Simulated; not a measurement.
# How settings change the result for generalised stacking fault on (112) of a Nb-Li solid solution (54 atoms), part 3 of 3

One fixed geometry of generalised stacking fault on (112) of a Nb-Li solid solution (54 atoms) is solved on a ladder of settings. A setting counts as converged where the r.m.s. difference of forces stays under 1 % of the r.m.s. force.

Kohn-Sham DFT, PBE, PAW (set soft_2), plane waves.

The cell: 30 Nb and 24 Li. The cell is under 6 Å thick along one periodic direction. The host structure and its lattice constant were typed by rule, without a check against the phase diagram.

So far. Step 8 (Support functions medium): Forces differ from the reference by 1.0 meV/Å r.m.s., 0.20 % of their size, well within a tolerance of 1 %; the energy by -0.54 meV/atom. It took 2.9 min and 18 cycles; the reference's time can't be set against it, since the two runs asked for unlike analyses. Step 9 (Changed: total_charge = -1): Forces differ from the reference by 6.3 meV/Å r.m.s., 1.2 % of their size.

### 11. The reference in detail

With the settings judged, the reference run is read for its physics.

Length of the force by element:

| element | coordination | atoms | mean length of the force (eV/Å) | spread | least | most |
| --- | --- | --- | --- | --- | --- | --- |
| Li | all | 24 | 0.202 | 0.0832 | 0.0837 | 0.387 |
| Nb | all | 30 | 0.910 | 0.765 | 0.131 | 2.43 |

Density of states as counts of states in windows of 0.5 eV (from the Fermi level), total and the larger projections:

```csv
from (eV),to (eV),total,Nb d,Nb s,Li s
-10,-5.5,0.0,0.0,0.0,0.0
-5.5,-5,0.2,0.0,0.2,0.0
-5,-4.5,1.3,0.0,1.0,0.2
-4.5,-4,2.7,0.1,2.0,0.5
-4,-3.5,3.6,0.3,2.3,0.9
-3.5,-3,6.5,1.3,3.8,1.2
-3,-2.5,13.7,7.0,4.7,1.8
-2.5,-2,21.2,15.0,3.3,2.5
-2,-1.5,26.3,20.9,2.5,2.4
-1.5,-1,32.6,28.0,1.8,2.1
-1,-0.5,35.5,30.7,1.6,1.9
-0.5,0,32.8,27.4,1.6,1.8
0,0.5,28.4,22.8,1.6,1.7
0.5,1,24.3,19.0,1.3,1.2
```

The stored curve holds about 176 of the 462 electrons; the rest, give or take the few that broadening carries across the Fermi level, lie in deeper levels below its range.

The levels nearest the highest filled one (over half full), pooled over k-points and spins:

```
level less the highest filled one (eV)  occupation
                                -0.022         1.2
                               -0.0169        1.18
                               -0.0144        1.16
                               -0.0124        1.15
                               -2.0e-4        1.09
                                     0        1.09
                                0.0201       0.992
                                0.0275       0.956
                                0.0298       0.944
                                 0.035       0.918
                                0.0361       0.913
                                0.0426       0.881
```

Valence density in the ca plane at fractional y = 0.000, with atoms of Nb and Li within 0.2 Å of it. It is the smooth field of the valence electrons, not physical close to the nuclei.

Ten even steps from '0' (0.0 e/Å³) to '9' (7.7 e/Å³), each cell a mean:
```
00593000000000000122000002300000000000014652
00241000012210000000000006920000000000001210
00000000035530000000000002300000132100000000
00000000146641000000000000000001465300000000
00000000036631000122000000000001566410000000
00000000012210001465200000000000355300002320
00000000000000002666300000000000122100025651
00120000000000001465200002210000000000026663
00593000000000000122100025641000000000014652
00241000012210000000000036652000000000001220
00000000035530000000000025641000132100000000
00000000146641000000000002210001365300000000
00000000036641000121000000000001466410000000
00000000012310001464200000000000355310002320
00000000000000002666300000000000122100025652
00120000000000001565200000000000000000026663
00593000000000000122000002400000000000014652
00241000000000000000000005920000000000001210
00000000002200000000000001300000132100000000
00000000017710000000000000000001465300000000
00000000003400000122000000000001466410000000
00000000000000001465200000000000355300002220
00000000000000002666300000000000122100025652
00120000000000001465200000000000000000026663
```
Columns run along c (16.0 Å, from fractional 0.29 to 0.92 of the cell), rows up along a (8.8 Å). Atoms in or near the plane, at fractional coordinates: Li at (0.33, 0.63), Li at (0.33, 0.30), Li at (0.33, 0.96), Nb at (0.44, 0.84), Nb at (0.44, 0.51), Li at (0.44, 0.17), Nb at (0.55, 0.72), Nb at (0.55, 0.38), Nb at (0.55, 0.05), Nb at (0.66, 0.59), Li at (0.66, 0.26), Li at (0.66, 0.93), Nb at (0.77, 0.80), Nb at (0.77, 0.47) and more.

Electrostatic potential energy in the ca plane at fractional y = 0.000, with atoms of Nb and Li within 0.2 Å of it. With pseudopotentials it is smooth inside the atoms' cores, unlike the true potential.

Ten even steps from '0' (-76 eV) to '9' (12 eV), each cell a mean:
```
89999889999865579998668999999999984113799998
99987557999988899997557999988899997556899976
99974114899999999998768999854579999889999975
99972002799988899999989998620258999999999987
99974113799865689999999998510048999889999999
99997546898621268999999999631258997556899999
99999889998500048999889999865679984113799999
99999999999620258997557999998899973002699988
99999889999865589984113799999999984113799854
99987557999988899973002699988899997556899620
99974114899999999984113799864579999889999610
99972002799988999997556899620158999999999731
99974103799865689999888998510048999889999875
99987546898621269999999999631258987546899998
99999889998500158999999999865579984103799999
99999999998620258999989999998899973001699988
99999999999864589998668999999999985113799864
99999999999988899998557999988899997657899620
99998778999999999998768999864579999889998510
99997557999988899999989999620158999999999731
99998668999865689999999998510048999889999865
99999889998621268999999999631258987557899998
99999999998500048999999999865679974113799999
99999999998620258999999999998899973002699999
```
Columns run along c (16.0 Å, from fractional 0.36 to 1.00 of the cell; values clipped at the 3rd and 97th percentile), rows up along a (8.8 Å). Atoms in or near the plane, at fractional coordinates: Nb at (0.99, 0.56), Nb at (0.99, 0.22), Li at (0.99, 0.89), Nb at (0.44, 0.84), Nb at (0.44, 0.51), Li at (0.44, 0.17), Nb at (0.55, 0.72), Nb at (0.55, 0.38), Nb at (0.55, 0.05), Nb at (0.66, 0.59), Li at (0.66, 0.26), Li at (0.66, 0.93), Nb at (0.77, 0.80), Nb at (0.77, 0.47) and more.

Within 0.4 eV of the Fermi level the largest share is Nb d (87 % of the projected weight).

### 12. Structure statistics

These statistics describe the geometry on which the runs were made.

Density 4.61 g/cm³, 19.72 Å³ an atom.

g(r), total and by pair (bins of 0.2 Å):

```csv
r (Å),total,Nb-Nb,Nb-Li,Li-Li
2.80,0.04,0.11,0.00,0.00
3.00,7.24,6.96,7.51,7.00
3.20,0.00,0.00,0.00,0.00
3.40,3.93,4.40,3.37,4.60
3.60,0.00,0.00,0.00,0.00
3.80,0.00,0.00,0.00,0.00
4.00,0.00,0.00,0.00,0.00
4.20,0.20,0.11,0.27,0.17
4.40,0.00,0.00,0.00,0.00
4.60,0.00,0.00,0.00,0.00
4.80,3.77,4.61,2.75,5.02
5.00,0.20,0.22,0.18,0.23
5.20,0.00,0.00,0.00,0.00
5.40,0.18,0.13,0.25,0.10
5.60,5.44,5.25,5.63,5.20
5.80,1.63,1.72,1.55,1.67
6.00,0.19,0.21,0.18,0.20
6.20,0.00,0.00,0.00,0.00
6.40,0.30,0.28,0.29,0.37
6.60,0.08,0.04,0.11,0.07
6.80,0.87,0.84,0.92,0.80
7.00,0.18,0.21,0.15,0.21
7.20,0.00,0.00,0.00,0.00
7.40,3.01,3.02,2.98,3.06
7.60,3.14,3.15,3.14,3.12
7.80,0.12,0.16,0.08,0.15
```

A closer look about Nb46, picked at random: 9 atoms, nearest first, numbered in the order of the input, with positions taken from that point.

```
atom      x      y      z  distance (Å)     Fx     Fy  Fz (eV/Å)
Nb46   0.00   0.00   0.00          0.00  -0.20  -0.01      -0.15
Nb44  -0.98   2.38  -1.38          2.92   0.18   0.02       0.38
Nb49   0.96   2.40   1.37          2.93   0.10  -0.01       0.15
Nb49   0.96  -2.40   1.37          2.93   0.10  -0.01       0.15
Li48   2.93   0.01   0.01          2.93  -0.04  -0.06      -0.19
Li53  -0.99   0.00   2.76          2.94  -0.27  -0.01       0.02
Nb44  -0.98  -2.42  -1.38          2.95   0.18   0.02       0.38
Nb40   0.98  -0.01  -2.79          2.95   0.61  -0.01      -0.07
Nb47  -2.96   0.01  -0.02          2.96  -0.08   0.00      -0.32
```

### 13. Summary of results

```json
{
  "free energy per atom": "-2619.5099 eV/atom",
  "density": "4.606 g/cm³",
  "pressure": "-10.3 GPa",
  "r.m.s. force component": "0.5183 eV/Å",
  "wall time of the 8 DFT runs": "21 min"
}
```

No finished run tests a higher cutoff or a denser k-mesh on its own, so convergence there is open, and in a cell without a clear gap sampling can be the largest error. Of the numerical variants, support functions medium (0.20 %) and cutoff 300 eV (0.24 %) stay within 1 % of the reference. Among the changes of functional, dispersion, potentials or spin set against this reference that can be judged, functional BLYP moves the forces most, by 80 meV/Å r.m.s. (15 %). Left aside here: spin polarised (0.013 meV/Å). At 54 atoms the run with support functions medium takes roughly 1.5 times the time of plane waves (whose run also made extra analyses, so the like-for-like ratio is larger), in 18 SCF cycles against 9. Differences between support functions and plane waves include what basis error the plane-wave run still has.

143 levels are partly filled, by over 2 % (on the run's k-points), as in a metal.

What to keep in mind: In the spin-polarised runs the search for a state of lower energy was switched off. The geometry was built by rule, was displaced at random and isn't relaxed at this level: its force components are 0.52 eV/Å r.m.s. The pressure of -10 GPa says that the cell would shrink at this level of theory. Charged cells carry a uniform neutralising background, with no correction for images.

Wall times in the study that this comes from, which may hold more runs than are used here (Li4Nb5, 54 atoms, k-mesh 2×4×1), all on 4 threads of Arm Neoverse V1, shared host:

| run | level | charge | cutoff | wall time |
| --- | --- | --- | --- | --- |
| SCF and DOS | PBE | 0 | 420 eV | 2 min |
| SCF and DOS | – | 0 | 420 eV | 2.1 min |
| SCF and DOS | RPBE | 0 | 420 eV | 1.8 min |
| SCF and DOS (altered settings) | PBE | 0 | 300 eV | 70 s |
| SCF and DOS | PBE, spin-polarised | 0 | 420 eV | 7.8 min |
| SCF and DOS | BLYP | 0 | 420 eV | 1.8 min |
| SCF | PBE, medium-accuracy support functions | 0 | 420 eV | 2.9 min |
| SCF and DOS | PBE | -1 | 420 eV | 2 min |

[Logs are printed without paths, hosts, clocks, repeated set-up lines and the standing remarks that a program may print on its own settings, such as how far it seeks lower states.]

[Hosts, paths, dates, database ids (printed as entryN), source tags and the programs' standing remarks are cut or masked in the printed files.]
